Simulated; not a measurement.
# TeWSe (2H monolayer): the gap up the ladder of methods, part 2 of 2

Aim: the gap of TeWSe (2H monolayer) at several levels of theory on one structure, with the time that each takes.

Density functionals, hybrids and G0W0, plane waves, PAW. Known limits of the many-body steps: finite bands, screening cutoff and k mesh; no spin-orbit coupling in G0W0; screening cutoff under 40 eV in some runs.

So far. Step 3 (PBEsol+SOC on the 6×6×1 mesh): Over mesh and listed points the gap is 1.148 eV, from k = (0.333, 0.333, 0.000) to k = (0.200, 0.200, 0.000). The least direct gap found is 1.349 eV, at k = (0.333, 0.333, 0.000). On the 6×6×1 mesh alone the same run gives 1.217 eV, so that mesh misses an edge of PBEsol+SOC: 1.217 − 1.148 = +0.069 eV.

### 5. G0W0@PBEsol, 6×6×1 mesh, 347 empty bands, screening to 65 eV, PAW set soft_1 files

G0W0 replaces the xc potential by a self-energy built once from the orbitals of the start. Levels are corrected in the window of bands that the input names, at points of the mesh.

This step: G0W0 on PBEsol, plane waves, PAW; PAW set soft_1.

input.yaml

```yaml
crystal:
  lattice:
    - [3.3435786038, 0.0, 0.0]
    - [-1.6717893019, 2.8956240105, 0.0]
    - [0.0, 0.0, 30.2]
  atoms:
    - { symbol: W, position: [0.3333333333, 0.6666666667, 0.5041386363] }
    - { symbol: Se, position: [0.6666666667, 0.3333333333, 0.5581009064] }
    - { symbol: Te, position: [0.6666666667, 0.3333333333, 0.4418990936] }
  periodic: [true, true, false]
kpoints:
  mp_grid: { grid: [6, 6, 1] }
hamiltonian:
  xc: pbesol
  pseudopotentials: { kind: paw, paw: { folder: soft_1 }, xc_functional: pbe }
scf:
  occupations: { method: fixed }
  convergence: { dr2_threshold: 1.0e-10 }
gw:
  n_empty_bands: 347
  ecut_chi: 65.0
  qp_bands: [v2, c2]
  qp_kpoints: band_edges
  screening: { model: contour_deformation }
```

Command:

```sh
> dft run input.yaml --threads 4 --pin off --max-ram 17510MiB --backend cpu --events-out ev --progress --plain --runs-dir out
```

Numbers of over 12 decimals in the logs are rounded to 6 here.

Log:

```text
[...]
Crystal: 3 atoms, lattice volume = 292.389 Å³
Basis set: ecut = 420 eV, 5789 PW (Γ)
Bands: 28, of which v1, the nominal top of the filled ones, is band 23 counted from 1 (22 counted from 0)
Symmetry: 6 space group operations
[...]
k-points: 7 of 36 (time reversal used)
[...]
1    25     -2.2616   -13.3223    -3.7828   -17.7891  0.7382    -1.5601    -1.5777  root
[...]
6    22     -7.0844   -18.7675     2.1800   -16.3603  0.7073    -7.3134    -7.3117  root
     6    23     -4.9667   -17.7822     0.4450   -17.3326  0.7289    -4.9712    -4.9712  root
     6    24     -3.3253   -15.2298    -3.6684   -19.5798  0.7229    -2.6291    -2.6438  root
     6    25     -2.5783   -12.7910    -3.7058   -17.1142  0.7357    -1.9479    -1.9609  root
[key lines of the parts left out:]
SCF converged after 14 iterations
Free energy (F): -22584.263747 eV
Fermi energy:    -4.966687 eV
```

The job ended after 3.4 min (4 threads of Arm Neoverse V1, shared host; peak memory 3.1 GiB).

Numbers from this step:

| Item | Value |
| --- | --- |
| bands summed | 370 |
| plane waves in the screening matrix | 339 |
| G0W0 gap over the corrected points | 2.064 eV |
| k of the valence top | 0.3333, 0.3333, 0 |
| k of the conduction bottom | 0.1667, 0.1667, 0 |
| starting gap on the mesh | 1.492 eV |
| Z at the valence top | 0.7289 |
| Z at the conduction bottom | 0.7391 |
| least direct G0W0 gap over the corrected points | 2.327 eV |

Over all 7 irreducible mesh points the G0W0 gap is 2.064 eV, from k = (0.333, 0.333, 0.000) to k = (0.167, 0.167, 0.000). The PBEsol gap of this run on the mesh is 1.492 eV. The two states that bound the G0W0 gap lie that far apart at the start, so the correction of the gap is 2.064 − 1.492 = +0.572 eV.

### 6. Gap and time by level

Each gap is the least one over the points named; times are wall times on shared hosts, not benchmarks. A G0W0 time includes the run's own self-consistent start. Runs with listed points see these and the mesh alone, so an edge that moves elsewhere is missed. Rows marked * are further runs, not shown as steps, whose inputs differ from the G0W0 step on the same start in the columns given; solver thresholds can differ too.

| level | mesh | files, cutoff | bands summed, screening | points | gap (eV) | valence top | conduction bottom | least direct gap (eV) | time |
| --- | --- | --- | --- | --- | --- | --- | --- | --- | --- |
| PBEsol | 6×6×1 | soft_1 PAW, 420 eV | - | mesh and path | 1.468 | (0.333, 0.333, 0.000) | (0.200, 0.200, 0.000) | 1.641 | 5.3 s |
| PBEsol+SOC | 6×6×1 | soft_1 PAW, 420 eV | - | mesh and listed points | 1.148 | (0.333, 0.333, 0.000) | (0.200, 0.200, 0.000) | 1.349 | 17 s |
| HSE06 | 6×6×1 | soft_1 PAW, 420 eV | - | mesh and listed points | 1.934 | (0.333, 0.333, 0.000) | (0.200, 0.200, 0.000) | 2.135 | 84 s |
| G0W0@PBEsol* | 6×6×1 | soft_1 PAW, 420 eV | 166, 36 eV | all 7 irreducible mesh points | 2.044 | (0.333, 0.333, 0.000) | (0.167, 0.167, 0.000) | 2.350 | 45 s |
| G0W0@PBEsol | 6×6×1 | soft_1 PAW, 420 eV | 370, 65 eV | all 7 irreducible mesh points | 2.064 | (0.333, 0.333, 0.000) | (0.167, 0.167, 0.000) | 2.327 | 3.4 min |

### 7. Summary of results

| Item | Value |
| --- | --- |
| PBEsol, over mesh and path | 1.468 eV |
| PBEsol+SOC, over mesh and listed points | 1.148 eV |
| HSE06, over mesh and listed points | 1.934 eV |
| G0W0@PBEsol (370 bands, 6×6×1), over all 7 irreducible mesh points | 2.064 eV |
| known limits | finite bands, screening cutoff and k mesh; no spin-orbit coupling in G0W0; screening cutoff under 40 eV in some runs |

**Reading.** The rows run from 1.148 eV (PBEsol+SOC) to 2.064 eV (G0W0@PBEsol (370 bands, 6×6×1)). They differ in bands and screening cutoff of G0W0 and the points over which the gap was sought as well as in level, so only pairs that share these are like for like. PBEsol+SOC against PBEsol: 1.148 − 1.468 = −0.320 eV, with the same mesh, set of files (read in its fully relativistic form for the spin-orbit run) and cutoff, and both edges at the same k points. The spin-orbit run sees mesh and listed points alone, so its gap is an upper bound: the coupling can move an edge off these points, the more so as this crystal has no centre of inversion, and the change over the zone, its sign included where it is small, is not known. HSE06 against PBEsol: 1.934 − 1.468 = +0.466 eV, with the same mesh, files and cutoff, and both edges at the same k points. G0W0@PBEsol (370 bands, 6×6×1) moves the gap of its own start on the mesh by 2.064 − 1.492 = +0.572 eV, between the same two levels. Over mesh and path, PBEsol puts the conduction bottom at k = (0.200, 0.200, 0.000), where no G0W0 correction was computed. The G0W0 gap over the whole zone is therefore not known from this run; at its settings it can only be equal to or under the 2.064 eV found, and no correction is carried over from another point. For the start itself the gap is 1.468 eV over mesh and path and 1.492 eV on the mesh of the G0W0 run. What spin-orbit coupling does to the G0W0 levels was not computed, so no sum with the G0W0 gap is formed. For G0W0@PBEsol: from 166 bands and 36 eV to 370 bands and 65 eV the gap moves by 2.064 − 2.044 = +0.020 eV; bands and screening cutoff rise together, so their parts are not told apart. Two runs can't test a law of convergence, so the limit is not known. The G0W0 runs are scalar-relativistic. No pair of G0W0 runs that differ in the mesh alone is shown (6×6×1 is a supercell whose nearest images lie 20 Å apart), so the error from the mesh is not known here. G0W0 is shown with one set of atomic data (soft_1 PAW), so the error from the files is not known here. A screening cutoff under 40 eV is crude: G0W0@PBEsol with 166 bands at 36 eV.

[Paths, hosts, dates, memory and timing lines, banners, echoed tables and standing remarks are left out of the program output.]

[Logs are printed without paths, hosts, clocks, repeated set-up lines and the standing remarks that a program may print on its own settings, such as how far it seeks lower states.]

[Runs of the session that timed out or met a known fault of the program may be left out.]

[Cells called generated may have been cut or substituted from an entry of the Crystallography Open Database or the Materials Project.]

[Hosts, paths, dates, database ids (printed as entryN), source tags and the programs' standing remarks are cut or masked in the printed files.]
